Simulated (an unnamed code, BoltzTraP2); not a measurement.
**Strain and the band edges of BeTe2Pb (invented, CuAu-ordered zincblende type)**

Aim: how do the band edges of BeTe2Pb (invented, CuAu-ordered zincblende type) move and split under small strains? The cell was relaxed beforehand at this level; its volume lies 14.7 % over that of the starting entry.

Calculated with the unnamed code; DFT PBEsol, scalar-relativistic, plane waves, PAW.

### 1. The structure

The structure is tetragonal, space group P-4m2 (No. 115). The conventional cell has a = 4.225 Å, b = 4.225 Å, c = 7.123 Å, α = 90.00°, β = 90.00°, γ = 90.00°. Nearest to Be lie 4 Te at 2.47 Å. Nearest to Pb lie 4 Te at 3.10 Å. Nearest to Te lie 2 Be at 2.47 Å and 2 Pb at 3.10 Å. Farther neighbours and most contacts between anions are not listed.

### 2. Tighter thresholds

The runs that follow take small differences, which need a base closer to rest than an ordinary relaxation gives.

Contents of input.yaml:

```yaml
crystal:
  lattice:
    - [4.2250029265, 0.0, 0.0]
    - [0.0, 4.2250029265, 0.0]
    - [0.0, 0.0, 7.1231652423]
  atoms:
    - { symbol: Be, position: [0.0, 0.0, 0.0] }
    - { symbol: Pb, position: [0.5, 0.5, 0.5] }
    - { symbol: Te, position: [0.0, 0.5, 0.1808992933] }
    - { symbol: Te, position: [0.5, 0.0, 0.8191007067] }
kpoints:
  mp_grid: { grid: [8, 8, 6] }
hamiltonian:
  xc: pbesol
scf:
  occupations: { method: gaussian, width: 0.01 }
output:
  forces: true
  stress: true
  eigenvalues: true
relax:
  adjacent_minimum: "off"
  f_tol: 0.001
  max_steps: 60
  cell: { stress_tol: 0.01 }
```

Launch:

```bash
$ dft run input.yaml --threads 2 --pin off --max-ram 5120MiB --backend cpu --events-out ev --progress --plain --runs-dir out
```

Numbers of over 12 decimals in the logs are rounded to 6 here.

Output:

```text
Engine: dft, x86_64-unknown-linux-gnu
Pseudopotentials: kind: paw
Pseudopotential: Be, paw, valence charge 2, recommended cutoff 420 eV (normal), Be.paw
Pseudopotential: Pb, paw, valence charge 14, recommended cutoff 420 eV (normal), Pb.paw
Pseudopotential: Te, paw, valence charge 16, recommended cutoff 420 eV (normal), Te.paw
Functional definition: PBEsol
  exchange = pbesol_x
[...]
F+E_penalty+E_count = -25648.70301513 eV   max|allowed force component| = 2.023e-4 eV/Å   (the final SCF, on the basis selected at the relaxed cell)
  cell:  # Å, volume = 126.9949 Å³
    - [4.221559, 0, -3.32032512484166e-19]
    - [0, 4.221559, 0]
    - [-5.597919086413562e-19, 0, 7.125914]
  atoms:
    - { symbol: Be, position: [0, 0, 0] }
    - { symbol: Pb, position: [0.5, 0.5, 0.500000] }
    - { symbol: Te, position: [0, 0.5, 0.180950] }
    - { symbol: Te, position: [0.5, 0, 0.819050] }
[key lines of the parts left out:]
SCF converged after 7 iterations
Free energy (F): -25648.703015 eV
Fermi energy:    7.184740 eV
P = ⅓ Tr σ = 0.0018 GPa (0.018 kbar)
```

The job ended after 12 s (2 threads of AMD EPYC 9R45, shared host; peak memory 0.58 GiB; 23 s of CPU time).

Little changed from the start: no atom moved by 0.005 Å and no cell edge by 0.1 %.

Numbers from this step:

```yaml
free_energy: -25648.7030 eV
pressure: 0.001838 GPa
energy_per_atom: -6412.1758 eV
volume_per_atom: 31.75 Å³
vbm_k: 0, -0.5, 0
cbm_k: -0.5, -0.5, 0
gap_on_the_ground_state_mesh: 0.07759 eV
direct_gap_on_the_ground_state_mesh: 1.240 eV
```

### 3. Effective masses

The curvature is taken from levels at small steps around each extremum, in 13 directions and at two step lengths.

Contents of input.yaml:

```yaml
crystal:
  lattice:
    - [4.2215587789, 0.0, 0.0]
    - [0.0, 4.2215587789, 0.0]
    - [0.0, 0.0, 7.1259138365]
  atoms:
    - { symbol: Be, position: [0.0, 0.0, 0.0] }
    - { symbol: Pb, position: [0.5, 0.5, 0.5] }
    - { symbol: Te, position: [0.0, 0.5, 0.1809495286] }
    - { symbol: Te, position: [0.5, 0.0, 0.8190504714] }
kpoints:
  mp_grid: { grid: [8, 8, 6] }
hamiltonian:
  xc: pbesol
scf:
  occupations: { method: gaussian, width: 0.01 }
  n_extra_bands: 10
output:
  eigenvalues: true
  eigenstates:
    kpoints:
      - [-0.5, -0.5, 0.0]
      - [-0.494624944, -0.5, 0.0]
      - [-0.5, -0.494624944, 0.0]
      - [-0.5, -0.5, 0.009072995]
      - [-0.496199262, -0.496199262, 0.0]
      - [-0.496199262, -0.503800738, 0.0]
      - [-0.496199262, -0.5, 0.006415576]
      - [-0.496199262, -0.5, -0.006415576]
      [... 257 more points cut here ...]
checkpoint:
  read: start.run
  write: ck
  compress: false
  write_wavefunctions: false
  write_every: 100000
```

Output:

```text
Warning: checkpoint.read: basis.xc_grid differs: saved 2, current 1 (points along each axis for each point of the dense box; where the key is left out runs that use forces, runs that use the stress, dielectric runs by a finite field, finite-displacement phonons, runs of phonons.displacement_patterns under a GGA or a meta-GGA, phonons by method: dfpt, dielectric runs by the response, runs on support functions, runs on [...]
[...]
--- Band table (eV; the first three rows and the last of 60) ---
  k-point 0: bands = [... 20 lower, 4.9345, 4.9867, 6.4405, 6.4405, 8.8206, 9.0617, 9.0617, 9.1288, ... 6 higher]
  k-point 1: bands = [... 20 lower, 4.2784, 5.8929, 6.2803, 6.2803, 8.8738, 9.1930, 9.3171, 9.3171, ... 6 higher]
  k-point 2: bands = [... 20 lower, 4.3767, 5.9879, 5.9879, 6.6846, 8.9561, 9.1506, 9.3958, 9.8564, ... 6 higher]
  k-point 59: bands = [... 20 lower, 3.5978, 3.5978, 3.7487, 6.8247, 8.4075, 8.4075, 9.4994, 10.6701, ... 6 higher]
[key lines of the parts left out:]
SCF converged after 3 iterations
Free energy (F): -25648.703070 eV
Fermi energy:    7.184758 eV
```

Elapsed: 14 s, on 2 threads; peak memory 0.83 GiB; 29 s of CPU time.

Numbers from this step:

```
free energy                     : -25648.7031 eV
gap                             : 0.0776 eV
gap on the ground-state mesh    : 0.07761 eV
least direct gap at the extrema : 1.240 eV
```

Principal masses from central differences at 0.008 and 0.03 1/Å; none where several bands meet, where no mass tensor could be fitted or where the gap at the point is too small for a parabola. Band extrema:

```tsv
band	point	k1	k2	k3	valleys in the zone	degeneracy	E - E_VBM (eV)	direct gap there (eV)	m1 (m_e)	m2 (m_e)	m3 (m_e)	DOS mass of one valley (m_e)	conductivity mass (m_e)	non-parabolicity (1/eV)
conduction	M	-0.5	-0.5	0	1	2	0.0776	2.419	-	-	-	-	-	-
conduction	R	0	-0.5	-0.5	2	1	0.1663	1.24	0.191	0.371	0.676	0.363	0.319	-
conduction	(0,0.24,0)	0	0.2403	0	4	1	0.9392	1.333	0.154	0.433	0.54	0.33	0.281	-
valence	X	0	-0.5	0	2	1	0	1.625	0.126	0.567	1.02	0.417	0.281	-
valence	(0.08,0.08,-0.5)	0.0803	0.0803	-0.5	4	1	-0.018	2.107	0.236	0.456	0.5	0.377	0.356	-
```

The refined gap is 0.078 eV, within a few meV of the value on the ground-state mesh. Spin–orbit coupling is left out, and with these heavy atoms it can move the edges and change the masses.

### 4. Strained cell: uniform, +0.5 %

Uniform scaling of the cell gives the volume potentials and the stiffness against it.

The cell differs from the one that the last finished run ended in (a 4.222 → 4.243 Å, b 4.222 → 4.243 Å, c 7.126 → 7.162 Å).

Contents of input.yaml:

```yaml
crystal:
  lattice:
    - [4.2426665728, 0.0, 0.0]
    - [0.0, 4.2426665728, 0.0]
    - [0.0, 0.0, 7.1615434057]
  atoms:
    - { symbol: Be, position: [0.0, 0.0, 0.0] }
    - { symbol: Pb, position: [0.5, 0.5, 0.5] }
    - { symbol: Te, position: [0.0, 0.5, 0.1809495286] }
    - { symbol: Te, position: [0.5, 0.0, 0.8190504714] }
kpoints:
  mp_grid: { grid: [8, 8, 4] }
hamiltonian:
  xc: pbesol
scf:
  occupations: { method: gaussian, width: 0.01 }
  n_extra_bands: 8
output:
  forces: true
  stress: true
  eigenvalues: true
  eigenstates:
    kpoints:
      - [0.5, 0.5, 0.0]
      - [0.0, 0.5, 0.5]
      - [0.5, 0.0, 0.5]
      - [0.0, 0.5, 0.0]
      - [0.5, 0.0, 0.0]
  write_potential: true
  volumetric_format: npy
relax:
  adjacent_minimum: "off"
  f_tol: 0.002
  max_steps: 30
```

Output:

```text
[...]
k-point 44: bands = [... 20 lower, 3.4757, 3.4757, 3.6235, 6.6320, 8.2194, 8.2194, 9.3220, 10.4920, ... 4 higher]
--- Relaxed structure (4 steps of the walk, 3 accepted, 0 SCFs on fresh bases) ---
  F+E_penalty+E_count = -25648.69659133 eV   max|allowed force component| = 3.557e-5 eV/Å
  atoms:
    - { symbol: Be, position: [0, 0.0, 0.0] }
    - { symbol: Pb, position: [0.5, 0.5, 0.500000] }
    - { symbol: Te, position: [0, 0.5, 0.181205] }
    - { symbol: Te, position: [0.5, 0.0, 0.818795] }
[key lines of the parts left out:]
SCF converged after 2 iterations
Free energy (F): -25648.696591 eV
Fermi energy:    7.002426 eV
P = ⅓ Tr σ = -0.5767 GPa (-5.767 kbar)
```

It took 8.9 s on 2 threads; peak memory 0.55 GiB; 17 s of CPU time.

No atom moved by 0.005 Å in the relaxation.

From the run's Fermi level; bands 1 to 24 are filled. Levels at the listed points:

```tsv
k1	k2	k3	band 22 (eV)	band 23 (eV)	band 24 (eV)	band 25 (eV)	band 26 (eV)	band 27 (eV)
0.5	0.5	0	-3.255	-3.058	-2.335	0.0655	0.0655	2.272
0	0.5	0.5	-2.319	-2.166	-1.098	0.132	2.499	2.606
0.5	0	0.5	-2.319	-2.166	-1.098	0.132	2.499	2.606
0	0.5	0	-2.17	-1.142	-0.0655	1.575	2.237	2.27
0.5	0	0	-2.17	-1.142	-0.0655	1.575	2.237	2.27
```

The pressure is -0.58 GPa.

### 5. Strained cell: uniform, -0.5 %

The same strain reversed: the difference of the two runs gives the linear term.

The cell differs from the one that the last finished run ended in (a 4.243 → 4.200 Å, b 4.243 → 4.200 Å, c 7.162 → 7.090 Å).

Edit input.yaml of step 4 so:

```diff
@@ -2,5 +2,5 @@
   lattice:
-    - [4.2426665728, 0.0, 0.0]
-    - [0.0, 4.2426665728, 0.0]
-    - [0.0, 0.0, 7.1615434057]
+    - [4.200450985, 0.0, 0.0]
+    - [0.0, 4.200450985, 0.0]
+    - [0.0, 0.0, 7.0902842674]
   atoms:
```

Output:

```text
[...]
Crystal: 4 atoms, lattice volume = 125.099 Å³
Basis set: ecut = 420 eV, 2427 PW (Γ), exchange–correlation on 60×60×96 points (8 copies of the dense FFT grid, shifted against one another)
Bands: 32, of which v1, the nominal top of the filled ones, is band 24 counted from 1 (23 counted from 0)
Symmetry: 8 space group operations
[...]
k-point 44: bands = [... 20 lower, 3.7234, 3.7234, 3.8784, 7.0235, 8.5994, 8.5994, 9.6806, 10.8521, ... 4 higher]
--- Relaxed structure (3 steps of the walk, 2 accepted, 0 SCFs on fresh bases) ---
  F+E_penalty+E_count = -25648.69598042 eV   max|allowed force component| = 3.817e-5 eV/Å
  atoms:
    - { symbol: Be, position: [0, 0.0, 0.0] }
    - { symbol: Pb, position: [0.5, 0.5, 0.5] }
    - { symbol: Te, position: [0, 0.5, 0.180732] }
    - { symbol: Te, position: [0.5, 0.0, 0.819268] }
[key lines of the parts left out:]
SCF converged after 5 iterations
Free energy (F): -25648.695980 eV
Fermi energy:    7.371974 eV
P = ⅓ Tr σ = 0.6552 GPa (6.552 kbar)
```

Wall time 8.1 s (2 threads); peak memory 0.54 GiB; 16 s of CPU time.

Hardly anything moved in the relaxation; the energy changed by under 0.2 meV an atom.

From the run's Fermi level; bands 1 to 24 are filled. Levels at the listed points:

```tsv
k1	k2	k3	band 22 (eV)	band 23 (eV)	band 24 (eV)	band 25 (eV)	band 26 (eV)	band 27 (eV)
0.5	0.5	0	-3.365	-3.164	-2.425	0.0103	0.0103	2.237
0	0.5	0.5	-2.382	-2.236	-1.126	0.1218	2.51	2.655
0.5	0	0.5	-2.382	-2.236	-1.126	0.1218	2.51	2.655
0	0.5	0	-2.24	-1.174	-0.0103	1.597	2.276	2.31
0.5	0	0	-2.24	-1.174	-0.0103	1.597	2.276	2.31
```

The pressure is 0.66 GPa.

### 6. Strained cell: along x, +0.5 %

A stretch along x gives the potentials and stresses for that axis.

The cell differs from the one that the last finished run ended in (a 4.200 → 4.243 Å, b 4.200 → 4.222 Å, c 7.090 → 7.126 Å).

Edit input.yaml of step 5 so:

```diff
@@ -2,5 +2,5 @@
   lattice:
-    - [4.200450985, 0.0, 0.0]
-    - [0.0, 4.200450985, 0.0]
-    - [0.0, 0.0, 7.0902842674]
+    - [4.2426665728, 0.0, 0.0]
+    - [0.0, 4.2215587789, 0.0]
+    - [0.0, 0.0, 7.1259138365]
   atoms:
```

Output:

```text
[...]
Crystal: 4 atoms, lattice volume = 127.630 Å³
Basis set: ecut = 420 eV, 2475 PW (Γ), exchange–correlation on 60×60×96 points (8 copies of the dense FFT grid, shifted against one another)
Bands: 32, of which v1, the nominal top of the filled ones, is band 24 counted from 1 (23 counted from 0)
Symmetry: 4 space group operations
[...]
--- Relaxed structure (4 steps of the walk, 4 accepted, 0 SCFs on fresh bases) ---
  F+E_penalty+E_count = -25648.69948075 eV   max|allowed force component| = 6.798e-5 eV/Å
  atoms:
    - { symbol: Be, position: [0.0, 0.0, -0.000197276] }
    - { symbol: Pb, position: [0.5, 0.500000, 0.499811] }
    - { symbol: Te, position: [0.0, 0.500000, 0.181159] }
    - { symbol: Te, position: [0.5, 0.0, 0.819227] }
[key lines of the parts left out:]
SCF converged after 4 iterations
Free energy (F): -25648.699481 eV
Fermi energy:    7.134146 eV
P = ⅓ Tr σ = -0.1578 GPa (-1.578 kbar)
```

The job ended after 14 s (2 threads; peak memory 0.61 GiB; 29 s of CPU time).

No atom moved by 0.005 Å in the relaxation.

From the run's Fermi level; bands 1 to 24 are filled. Levels at the listed points:

```tsv
k1	k2	k3	band 22 (eV)	band 23 (eV)	band 24 (eV)	band 25 (eV)	band 26 (eV)	band 27 (eV)
0.5	0.5	0	-3.297	-3.102	-2.373	0.0337	0.051	2.256
0	0.5	0.5	-2.348	-2.222	-1.144	0.1297	2.462	2.588
0.5	0	0.5	-2.338	-2.198	-1.111	0.1347	2.5	2.624
0	0.5	0	-2.225	-1.19	-0.0655	1.574	2.232	2.24
0.5	0	0	-2.202	-1.157	-0.0337	1.596	2.253	2.283
```

### 7. Strained cell: along x, -0.5 %

The same strain reversed: the difference of the two runs gives the linear term.

The cell differs from the one that the last finished run ended in (a 4.243 → 4.200 Å).

Edit input.yaml of step 6 so:

```diff
@@ -2,3 +2,3 @@
   lattice:
-    - [4.2426665728, 0.0, 0.0]
+    - [4.200450985, 0.0, 0.0]
     - [0.0, 4.2215587789, 0.0]
```

Output:

```text
[...]
Crystal: 4 atoms, lattice volume = 126.360 Å³
Basis set: ecut = 420 eV, 2439 PW (Γ), exchange–correlation on 60×60×96 points (8 copies of the dense FFT grid, shifted against one another)
Bands: 32, of which v1, the nominal top of the filled ones, is band 24 counted from 1 (23 counted from 0)
Symmetry: 4 space group operations
[...]
--- Relaxed structure (4 steps of the walk, 4 accepted, 0 SCFs on fresh bases) ---
  F+E_penalty+E_count = -25648.69933582 eV   max|allowed force component| = 8.350e-5 eV/Å
  atoms:
    - { symbol: Be, position: [0.0, 0.0, 0.00021221] }
    - { symbol: Pb, position: [0.500000, 0.500000, 0.500195] }
    - { symbol: Te, position: [0.0, 0.500000, 0.180782] }
    - { symbol: Te, position: [0.500000, 0.0, 0.818810] }
[key lines of the parts left out:]
SCF converged after 4 iterations
Free energy (F): -25648.699336 eV
Fermi energy:    7.244262 eV
P = ⅓ Tr σ = 0.2048 GPa (2.048 kbar)
```

Wall time 14 s (2 threads); peak memory 0.61 GiB.

Hardly anything moved in the relaxation; the energy changed by under 0.2 meV an atom.

From the run's Fermi level; bands 1 to 24 are filled. Levels at the listed points:

```tsv
k1	k2	k3	band 22 (eV)	band 23 (eV)	band 24 (eV)	band 25 (eV)	band 26 (eV)	band 27 (eV)
0.5	0.5	0	-3.329	-3.126	-2.393	0.0184	0.0362	2.247
0	0.5	0.5	-2.36	-2.185	-1.086	0.1173	2.542	2.668
0.5	0	0.5	-2.37	-2.21	-1.12	0.1121	2.502	2.63
0	0.5	0	-2.189	-1.131	-0.0184	1.592	2.275	2.333
0.5	0	0	-2.214	-1.165	-0.0502	1.571	2.253	2.29
```

### 8. Strained cell: along z, +0.5 %

A stretch along z gives the potentials and stresses for that axis.

The cell differs from the one that the last finished run ended in (a 4.200 → 4.222 Å, c 7.126 → 7.162 Å).

Edit input.yaml of step 7 so:

```diff
@@ -2,5 +2,5 @@
   lattice:
-    - [4.200450985, 0.0, 0.0]
+    - [4.2215587789, 0.0, 0.0]
     - [0.0, 4.2215587789, 0.0]
-    - [0.0, 0.0, 7.1259138365]
+    - [0.0, 0.0, 7.1615434057]
   atoms:
```

Output:

```text
[...]
Crystal: 4 atoms, lattice volume = 127.630 Å³
Basis set: ecut = 420 eV, 2467 PW (Γ), exchange–correlation on 60×60×96 points (8 copies of the dense FFT grid, shifted against one another)
Bands: 32, of which v1, the nominal top of the filled ones, is band 24 counted from 1 (23 counted from 0)
Symmetry: 8 space group operations
[...]
k-point 44: bands = [... 20 lower, 3.5603, 3.5603, 3.7016, 6.7358, 8.3169, 8.3169, 9.4220, 10.5922, ... 4 higher]
--- Relaxed structure (3 steps of the walk, 2 accepted, 0 SCFs on fresh bases) ---
  F+E_penalty+E_count = -25648.69924729 eV   max|allowed force component| = 3.164e-5 eV/Å
  atoms:
    - { symbol: Be, position: [0, 0.0, 0.0] }
    - { symbol: Pb, position: [0.5, 0.5, 0.5] }
    - { symbol: Te, position: [0, 0.5, 0.181221] }
    - { symbol: Te, position: [0.5, 0.0, 0.818779] }
[key lines of the parts left out:]
SCF converged after 5 iterations
Free energy (F): -25648.699247 eV
Fermi energy:    7.111104 eV
P = ⅓ Tr σ = -0.2312 GPa (-2.312 kbar)
```

The job ended after 7.2 s (2 threads; peak memory 0.53 GiB; 14 s of CPU time).

[end of part 1 of 2]

[Launcher and loader lines and one remark on files are left out of these logs.]

[Logs are printed without paths, hosts, clocks, repeated set-up lines and the standing remarks that a program may print on its own settings, such as how far it seeks lower states.]

[Hosts, paths, dates, database ids (printed as entryN), source tags and the programs' standing remarks are cut or masked in the printed files.]
